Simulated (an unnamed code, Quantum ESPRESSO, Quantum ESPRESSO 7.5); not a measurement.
# Thickness dependence of honeycomb AsSb

Wanted: polarisability and band edges of honeycomb AsSb, layer by layer.

Calculated with Quantum ESPRESSO 7.5; plane-wave DFT, PBE, PseudoDojo norm-conserving pseudopotentials (geometry by the unnamed code with PAW datasets; geometry under PBE and PBE-D3(BJ)).

## (1) Starting point

The cell holds 2 atoms: 1 Sb and 1 As. Cell: a = 3.860 Å, b = 3.860 Å, c = 18.520 Å, α = 90.0°, β = 90.0°, γ = 120.0°. It derives from AsSb. Vacuum lies along c.

This sheet is a model structure: its symmetry is held, and its stability is not tested here.

## (2) Relaxation with the unnamed code, 1 layer

The geometry comes first, from a plane-wave PAW code, so that the later runs on this slab share one structure.

input.yaml reads:

```yaml
crystal:
  lattice:
    - [3.86, 0.0, 0.0]
    - [-1.93, 3.3428580586, 0.0]
    - [0.0, 0.0, 18.52]
  atoms:
    - { symbol: Sb, position: [0.6666666667, 0.3333333333, 0.4589632829] }
    - { symbol: As, position: [0.3333333333, 0.6666666667, 0.5410367171] }
kpoints:
  mp_grid: { grid: [6, 6, 1] }
hamiltonian:
  xc: pbe
scf:
  occupations: { method: fermi_dirac, width: 0.05 }
  convergence: { dr2_threshold: 1.0e-08 }
efield:
  axis: 3
  dipole_correction: true
  ramp_position: 0.97
  ramp_width: 0.04
relax:
  f_tol: 0.01
  cell: { fix: [c, alpha, beta] }
output:
  write_potential: true
  write_density: true
  volumetric_format: npy
```

Run with:

```
> dft run input.yaml --threads 4 --pin off --max-ram 8192MiB --backend cpu --events-out ev --progress --plain --runs-dir out
```

Numbers of over 12 decimals in the logs are rounded to 6 here.

The log of the run:

```text
Warning: relax.cell: scf.convergence.dr2_threshold = 1e-8 eV is looser than the 2e-10 eV advised for a relaxation that steers and ends on the stress (1e-10 eV for each atom of the cell: 2). What an SCF threshold leaves in a stress goes as its square root, and in the free energy as the threshold itself, and one threshold admits the most on a small cell: [figures from the program's tests cut] Set scf.convergence.dr2_threshold to 2e-10 eV or tighter. The threshold is an SCF's pass mark: one that does not reach it within its budget of iterations ends unconverged, or closes short of it on a stop that the run arms, and scf.convergence.dr2_threshold's page says what that costs each kind of run
Engine: dft, x86_64-unknown-linux-gnu
Pseudopotentials: kind: paw
Pseudopotential: Sb, paw, valence charge 15, recommended cutoff 420 eV (normal), Sb.paw
Pseudopotential: As, paw, valence charge 15, recommended cutoff 420 eV (normal), As.paw
Functional definition: PBE
  parameter kappa = 0.804
  parameter beta = 0.066725
  exchange = pbe_x(kappa = kappa, mu = beta*pi^2/3)
  correlation = pbe_c(beta = beta)
Crystal: 2 atoms, lattice volume = 238.972 Å³
Basis set: ecut = 420 eV, 4693 PW (Γ), exchange–correlation on 54×54×250 points (8 copies of the dense FFT grid, shifted against one another)
Bands: 19, of which v1, the nominal top of the filled ones, is band 15 counted from 1 (14 counted from 0)
Symmetry: 6 space group operations
Space group: P3m1 (ITA 156), of the structure as read, at distance tolerance 6.2e-5 Å
k-points: 7 of 36 (time reversal used)
Non-local potential: Sb, projectors of the file, l = 0: 2, l = 1: 2, l = 2: 2, l = 3: 2
Non-local potential: As, projectors of the file, l = 0: 2, l = 1: 2, l = 2: 3, l = 3: 1
PAW form: soft (Blöchl's): semilocal exchange-correlation on the pseudo side does not see the compensation charge
PAW one-centre angular grid: Sb, 590 points (default); XC on 64 Gauss nodes
PAW one-centre angular grid: As, 590 points (default); XC on 64 Gauss nodes
Initial density: superposition of atomic densities (neutral atoms: chi_scale 0, normalization atom), corrected by the library's trained network
Initial wavefunctions: pseudopotential atomic-orbital guess
Functional: x = pbe(κ = 0.804, μ = 0.219515), c = pbe(β = 0.066725)
SCF iter   1: F=—  HF=-11340.522496 eV  |F-HF|=—  |Δ(HF+E_count)|=         —  Δρ=1.47e-3  dr2=4.52e-2  ethr=1.77e-3  p=-0.046 e·Å  D=-3.50e-2 V/Å  ΔV_dip=0.65 eV  dr2_dipole=1.09e-2  V_vac-E_F(+/−)=4.79/4.14 eV  ⟨swp⟩=7.3  Hψ=782  notcnv=0
efield: sawtooth ramp at fractional position 0.9700 (set: `efield.ramp_position`, or a place that a band, a saddle search or an elastic batch's reference lends), width 0.0400; the density the first Hamiltonian is built on has a dipole p = -0.046 e·Å; the dipole correction subtracts the counter field D = -3.50e-2 V/Å, which shifts the + side's vacuum level by +0.65 eV against the − side's; the planar-averaged density in the ramp window peaks in size at 5.7e-6 e/Å³
preconditioner: auto → Resta (q_TF=auto, 1.931 Å⁻¹)  ε∞=1.8  [insulator: Δε(μ)=1.442 eV  Ē_g=8.522 eV  σ=0.050 eV  W_gap=1.00  n_scr=28 (ndim 8)  ℏωp=7.6 eV  f_vac=0.706  D(μ)=0.00/eV (n_scr^D=0)  ε∞_Penn≈1.8  vacuum switching on, ρ_ref=5.3e-3 e/Å³]
SCF iter   2: F=—  HF=-11340.533538 eV  |F-HF|=—  |Δ(HF+E_count)|=   1.10e-2  Δρ=2.44e-3  dr2=1.18e-1  ethr=1.51e-4  p=0.001 e·Å  D=7.28e-4 V/Å  ΔV_dip=-0.01 eV  dr2_dipole=2.50e-2  V_vac-E_F(+/−)=4.45/4.46 eV  ⟨swp⟩=3.4  Hψ=264  notcnv=0
SCF iter   3: F=—  HF=-11340.517869 eV  |F-HF|=—  |Δ(HF+E_count)|=   1.57e-2  Δρ=3.82e-4  dr2=6.23e-4  ethr=1.51e-4  p=-0.028 e·Å  D=-2.11e-2 V/Å  ΔV_dip=0.39 eV  dr2_dipole=4.37e-5  V_vac-E_F(+/−)=4.62/4.22 eV  ⟨swp⟩=3.1  Hψ=184  notcnv=0
SCF iter   4: F=—  HF=-11340.518498 eV  |F-HF|=—  |Δ(HF+E_count)|=   6.30e-4  Δρ=2.80e-4  dr2=2.08e-4  ethr=2.08e-6  p=-0.025 e·Å  D=-1.93e-2 V/Å  ΔV_dip=0.36 eV  dr2_dipole=9.21e-6  V_vac-E_F(+/−)=4.56/4.21 eV  ⟨swp⟩=2.6  Hψ=277  notcnv=0
SCF iter   5: F=—  HF=-11340.518340 eV  |F-HF|=—  |Δ(HF+E_count)|=   1.58e-4  Δρ=1.11e-4  dr2=4.21e-5  ethr=6.93e-7  p=-0.025 e·Å  D=-1.91e-2 V/Å  ΔV_dip=0.35 eV  dr2_dipole=2.49e-6  V_vac-E_F(+/−)=4.56/4.21 eV  ⟨swp⟩=2.0  Hψ=258  notcnv=0
SCF iter   6: F=—  HF=-11340.518340 eV  |F-HF|=—  |Δ(HF+E_count)|=   7.06e-7  Δρ=9.88e-5  dr2=3.73e-5  ethr=1.40e-7  p=-0.025 e·Å  D=-1.89e-2 V/Å  ΔV_dip=0.35 eV  dr2_dipole=1.36e-6  V_vac-E_F(+/−)=4.56/4.21 eV  ⟨swp⟩=2.0  Hψ=254  notcnv=0
SCF iter   7: F=—  HF=-11340.518327 eV  |F-HF|=—  |Δ(HF+E_count)|=   1.26e-5  Δρ=4.30e-5  dr2=7.65e-6  ethr=1.24e-7  p=-0.025 e·Å  D=-1.89e-2 V/Å  ΔV_dip=0.35 eV  dr2_dipole=3.92e-7  V_vac-E_F(+/−)=4.56/4.21 eV  ⟨swp⟩=2.1  Hψ=212  notcnv=0
SCF iter   8: F=—  HF=-11340.518318 eV  |F-HF|=—  |Δ(HF+E_count)|=   8.70e-6  Δρ=1.05e-5  dr2=4.46e-7  ethr=2.55e-8  p=-0.025 e·Å  D=-1.88e-2 V/Å  ΔV_dip=0.35 eV  dr2_dipole=2.42e-8  V_vac-E_F(+/−)=4.56/4.21 eV  ⟨swp⟩=2.0  Hψ=201  notcnv=0
SCF iter   9: F=—  HF=-11340.518318 eV  |F-HF|=—  |Δ(HF+E_count)|=   1.55e-7  Δρ=2.30e-6  dr2=1.95e-8  ethr=1.49e-9  p=-0.025 e·Å  D=-1.88e-2 V/Å  ΔV_dip=0.35 eV  dr2_dipole=1.12e-9  V_vac-E_F(+/−)=4.56/4.21 eV  ⟨swp⟩=2.0  Hψ=203  notcnv=0
SCF iter  10: F=-11340.518318 eV  HF=-11340.518318 eV  |F-HF|=2.91e-11  |Δ(HF+E_count)|=   8.32e-9  Δρ=1.46e-7  dr2=7.45e-11  ethr=3.33e-11  p=-0.025 e·Å  D=-1.88e-2 V/Å  ΔV_dip=0.35 eV  dr2_dipole=5.01e-12  V_vac-E_F(+/−)=4.56/4.21 eV  ⟨swp⟩=8.9  Hψ=794  notcnv=0
SCF 1 converged in 10 iterations: F = -11340.518318 eV  dr2 = 7.45e-11
  greatest PAW one-centre occupation: 0.999 electrons in one spin orbital (limit 2), on the As atom at site 1 (counted from 0), in its partial waves of l = 2
relax step   1: F+E_penalty+E_count = -11340.51831828 eV  Δ(F+E_penalty+E_count) = +0.000e0 eV  max|allowed force component| = 1.204e-1 eV/Å  Δτ_max = 0.0000 Å  P = -0.009 GPa  Ω = 238.972 Å³  fix = [c, alpha, beta]  reactions: c -0.123 GPa  (10 SCF iters, accepted)
Crystal: 2 atoms, lattice volume = 241.353 Å³
Basis set: ecut = 420 eV, 4753 PW (Γ), exchange–correlation on 54×54×250 points (8 copies of the dense FFT grid, shifted against one another)
Initial density: handed on by an earlier stage of this run
Initial wavefunctions: those handed on with the density
iter 1 solved again at ethr=1.33e-5 eV; its pass at ethr=3.10e-3 eV (dr2=3.99e-3 eV) is discarded
[...]
SCF iter   2: F=—  HF=-11340.519521 eV  |F-HF|=—  |Δ(HF+E_count)|=   5.87e-4  Δρ=3.61e-4  dr2=3.87e-4  ethr=6.44e-6  p=-0.026 e·Å  D=-1.97e-2 V/Å  ΔV_dip=0.36 eV  dr2_dipole=3.57e-5  V_vac-E_F(+/−)=4.63/4.27 eV  ⟨swp⟩=2.4  Hψ=179  notcnv=0
SCF iter   3: F=—  HF=-11340.519555 eV  |F-HF|=—  |Δ(HF+E_count)|=   3.36e-5  Δρ=2.20e-4  dr2=7.91e-4  ethr=1.29e-6  p=-0.023 e·Å  D=-1.70e-2 V/Å  ΔV_dip=0.32 eV  dr2_dipole=1.66e-4  V_vac-E_F(+/−)=4.60/4.28 eV  ⟨swp⟩=2.0  Hψ=156  notcnv=0
SCF iter   4: F=—  HF=-11340.519451 eV  |F-HF|=—  |Δ(HF+E_count)|=   1.04e-4  Δρ=9.45e-5  dr2=2.24e-5  ethr=1.29e-6  p=-0.025 e·Å  D=-1.90e-2 V/Å  ΔV_dip=0.35 eV  dr2_dipole=2.70e-6  V_vac-E_F(+/−)=4.61/4.26 eV  ⟨swp⟩=2.0  Hψ=146  notcnv=0
SCF iter   5: F=—  HF=-11340.519440 eV  |F-HF|=—  |Δ(HF+E_count)|=   1.06e-5  Δρ=1.56e-5  dr2=5.38e-7  ethr=7.47e-8  p=-0.025 e·Å  D=-1.87e-2 V/Å  ΔV_dip=0.35 eV  dr2_dipole=1.31e-8  V_vac-E_F(+/−)=4.61/4.26 eV  ⟨swp⟩=2.4  Hψ=171  notcnv=0
SCF iter   6: F=—  HF=-11340.519429 eV  |F-HF|=—  |Δ(HF+E_count)|=   1.15e-5  Δρ=4.13e-6  dr2=4.41e-8  ethr=1.79e-9  p=-0.025 e·Å  D=-1.87e-2 V/Å  ΔV_dip=0.35 eV  dr2_dipole=8.40e-10  V_vac-E_F(+/−)=4.61/4.26 eV  ⟨swp⟩=2.0  Hψ=238  notcnv=0
SCF iter   7: F=-11340.519429 eV  HF=-11340.519429 eV  |F-HF|=3.20e-9  |Δ(HF+E_count)|=   1.36e-8  Δρ=1.22e-6  dr2=3.55e-9  ethr=3.33e-11  p=-0.025 e·Å  D=-1.86e-2 V/Å  ΔV_dip=0.35 eV  dr2_dipole=7.94e-12  V_vac-E_F(+/−)=4.61/4.26 eV  ⟨swp⟩=8.9  Hψ=848  notcnv=0
SCF 3 converged in 7 iterations: F = -11340.519429 eV  dr2 = 3.55e-9
relax step   3: F+E_penalty+E_count = -11340.51942876 eV  Δ(F+E_penalty+E_count) = -1.110e-3 eV  max|allowed force component| = 9.496e-3 eV/Å  Δτ_max = 0.0077 Å  P = +0.026 GPa  Ω = 240.151 Å³  energy of the carried Pulay correction = -4.794e-5 eV  fix = [c, alpha, beta]  reactions: c +0.009 GPa  (7 SCF iters, accepted)
Initial wavefunctions: pseudopotential atomic-orbital guess (no wavefunctions were taken with the density)
iter 1 solved again at ethr=8.26e-7 eV; its pass at ethr=3.10e-3 eV (dr2=2.48e-4 eV) is discarded
SCF iter   1: F=—  HF=-11340.519472 eV  |F-HF|=—  |Δ(HF+E_count)|=         —  Δρ=3.94e-6  dr2=9.40e-9  ethr=8.26e-7  p=-0.025 e·Å  D=-1.86e-2 V/Å  ΔV_dip=0.35 eV  dr2_dipole=2.20e-11  V_vac-E_F(+/−)=4.61/4.26 eV  ⟨swp⟩=3.0  Hψ=1095  notcnv=0
efield: sawtooth ramp at fractional position 0.9700 (set: `efield.ramp_position`, or a place that a band, a saddle search or an elastic batch's reference lends), width 0.0400; the density the first Hamiltonian is built on has a dipole p = -0.025 e·Å; the dipole correction subtracts the counter field D = -1.86e-2 V/Å, which shifts the + side's vacuum level by +0.35 eV against the − side's; the planar-averaged density in the ramp window peaks in size at 2.3e-7 e/Å³
eigensolver tolerance schedule: the retry pair's looser diagonalisation over-reported the residual by 26352.33 of it (diagonalisation noise at an unbounded share of the residual, at the tolerance the schedule requests for it); recorded, not acted on — ethr = c·dr2/N_el stays at c = 1.0e-1
preconditioner: auto → Resta (q_TF=auto, 1.929 Å⁻¹)  ε∞=1.8  [insulator: Δε(μ)=1.519 eV  Ē_g=8.584 eV  σ=0.050 eV  W_gap=1.00  n_scr=28 (ndim 8)  ℏωp=7.6 eV  f_vac=0.705  D(μ)=0.00/eV (n_scr^D=0)  ε∞_Penn≈1.8  vacuum switching on, ρ_ref=5.3e-3 e/Å³]
SCF iter   2: F=—  HF=-11340.519466 eV  |F-HF|=—  |Δ(HF+E_count)|=   6.10e-6  Δρ=1.72e-6  dr2=2.22e-9  ethr=3.13e-11  p=-0.025 e·Å  D=-1.86e-2 V/Å  ΔV_dip=0.35 eV  dr2_dipole=1.97e-12  V_vac-E_F(+/−)=4.61/4.26 eV  ⟨swp⟩=15.0  Hψ=1162  notcnv=0
SCF iter   3: F=-11340.519470 eV  HF=-11340.519469 eV  |F-HF|=1.20e-6  |Δ(HF+E_count)|=   2.52e-6  Δρ=8.42e-7  dr2=5.69e-10  ethr=7.38e-12  p=-0.025 e·Å  D=-1.86e-2 V/Å  ΔV_dip=0.35 eV  dr2_dipole=1.87e-11  V_vac-E_F(+/−)=4.61/4.26 eV  ⟨swp⟩=7.1  Hψ=806  notcnv=0
SCF 4 converged in 3 iterations: F = -11340.519470 eV  dr2 = 5.69e-10
relax step   4: F+E_penalty+E_count = -11340.51946976 eV  Δ(F+E_penalty+E_count) = -4.100e-5 eV  max|allowed force component| = 9.479e-3 eV/Å  Δτ_max = 0.0000 Å  P = +0.026 GPa  Ω = 240.151 Å³  fix = [c, alpha, beta]  reactions: c +0.010 GPa  stress off target by 3.40e-2 GPa on what of the cell is left free  SCF on the basis re-selected at this cell (its energy is not comparable with the rows above)  (3 SCF iters)
basis re-selected at this cell: Δ(F+E_penalty+E_count) = -4.100e-5 eV, ΔP = +0.000 GPa vs the last step (what re-selecting the basis moved, of the pressure what is left beyond the Pulay correction that the steps carried, after the strain that the cell walked since its last selection, with what the two solves' SCF thresholds leave and, on support functions, any second-order correction that the steps lacked; it is no m [...]
WARN: The output density's exchange-correlation potential varies sharply where the density is thin. Do not read a vacuum level from v_tot or v_xc, or from such a field of the output density. On a cell that repeats whose density bears no net charge and no dipole along the vacuum's axis use v_es (v_loc + v_h of the components); under efield.dipole_correction with no amplitude use v_es + v_field, which holds any externa [...]
SCF converged after 3 iterations
Free energy (F): -11340.519470 eV
Harris-Foulkes:  -11340.519469 eV  (|F-HF|=1.20e-6)
Internal energy: -11340.519470 eV  (E = F + TS)
E sigma→0 (E₀):  -11340.519470 eV
Entropy (-TS):   -0.000000 eV (-0.000 meV/atom)
Fermi energy:    -1.285090 eV
Dipole field:    D = -0.018643 V/Å  (p = -0.024742 e·Å, saw-weighted, corrected)
Work function:   Φ+ = 4.6061 eV   Φ− = 4.2609 eV
Levels:          The Fermi level and band energies are counted from a zero that moves with the ramp; work functions are not
--- Per-component energies (eV) ---
  E_band       = -740.814543
  E_kinetic    = 308.341205
  E_local      = -16843.523585  (includes V_loc(G=0)·N_el)
  E_nonlocal   = -308.584871
  E_hartree    = 8269.119690
  E_xc         = -216.686676
  E_vxc        = -173.993765  (∫ρ·V_xc dr)
  E_paw        = -6409.898053  (= ΣΔE_a)
  E_vpaw       = -261.396223  (= ΣTr[D̂ρ^β])
  E_aug_tail   = 0.000007  (compensation charges beyond the density's cutoff)
  E_efield     = 0.000231  (sawtooth field / dipole correction)
  E_vefield    = 0.104040  (∫n·V_field dr)
  E_ewald      = 3860.712583
  E_smearing   = -0.000000  (= −TS)
  E_closure    = 0.000000  (closes the sum)
  Σ components = -11340.519470   (vs F -11340.519470, Δ=0.00e0)
--- Forces (eV/Å), atoms counted from 1 ---
  atom   1  Sb     0.00000000     0.00000000    -0.00947870
  atom   2  As    -0.00000000    -0.00000000     0.00947856
  max |Σ_I F_I| component: 1.41e-7 eV/Å
--- Stress (GPa, compression-positive) ---
        0.033981      -0.000000      -0.000000
       -0.000000       0.033981       0.000000
        0.000000       0.000000       0.009521
  P = ⅓ Tr σ = 0.0258 GPa (0.258 kbar)
--- Band table (eV; the first three rows and the last of 7) ---
  k-point 0: bands = [... 11 lower, -8.6613, -2.5026, -2.0173, -2.0173, -0.2818, 1.3033, 1.3033, 2.5448]
  k-point 1: bands = [... 11 lower, -8.6691, -3.9158, -2.5807, -2.3935, 0.0993, 1.6132, 1.8029, 2.9546]
  k-point 2: bands = [... 11 lower, -9.2466, -5.2015, -3.3509, -2.7247, -0.4979, 1.5145, 2.1176, 3.7976]
  k-point 6: bands = [... 11 lower, -10.4022, -5.8151, -3.9792, -3.6313, -0.2078, 1.7699, 2.4403, 5.3844]
--- Relaxed structure (3 steps of the walk, 2 accepted, 1 SCFs on fresh bases) ---
  F+E_penalty+E_count = -11340.51946976 eV   max|allowed force component| = 9.479e-3 eV/Å   (the final SCF, on the basis selected at the relaxed cell)
  cell:  # Å, volume = 240.1513 Å³
    - [3.869516, 0, 0]
    - [-1.934758, 3.351099, 0]
    - [0, 0, 18.52]
  atoms:
    - { symbol: Sb, position: [0.666667, 0.333333, 0.459382] }
    - { symbol: As, position: [0.333333, 0.666667, 0.540618] }
```

It took 13 s on 4 threads of Intel Xeon at 2.70GHz, shared host; peak memory 0.52 GiB; 20 s of CPU time.

Step by step:

```tsv
step	energy less that of the first step (eV)	largest force component (eV/Å)	pressure (GPa)	volume (Å³)
1	0.0000	0.1204	-0.01	238.97
2	0.0060	0.3847	0.21	241.35
3	-0.0011	0.0095	0.03	240.15
4*	-0.0012	0.0095	0.03	240.15
```

Relaxation steps marked * repeat the geometry before them on a plane-wave basis chosen anew for their cell, so energy and pressure can jump there. Relaxation step 2 was tried and not accepted.

```tsv
cell as run	before	after	change
a (Å)	3.860	3.870	+0.2 %
b (Å)	3.860	3.870	+0.2 %
```

The relaxed structure:

```
Sb As
1.0
     3.86952    0.00000    0.00000
    -1.93476    3.35110    0.00000
     0.00000    0.00000   18.52000
Sb As
1 1
Direct
  0.66667 0.33333 0.45938
  0.33333 0.66667 0.54062
```

Read from the output:

```
free energy                                                      : -11340.5195 eV
Fermi energy                                                     : -1.285 eV
gap by band count                                                : 1.519 eV
symmetry operations                                              : 6
dipole along the normal                                          : -0.02474 e·Å
vacuum level at the upper face over a Fermi level inside the gap : 4.606 eV
vacuum level at the lower face over a Fermi level inside the gap : 4.261 eV
```

(Continued in part 2 of 7.)

[Logs are printed without paths, hosts, clocks, repeated set-up lines and the standing remarks that a program may print on its own settings, such as how far it seeks lower states.]

[Hosts, paths, dates, database ids (printed as entryN), source tags and the programs' standing remarks are cut or masked in the printed files.]

[Maps of the electrostatic potential energy from the unnamed code leave out the sawtooth potential of an applied field or a dipole correction, so their vacuum need not be flat; planar profiles and work functions include it.]
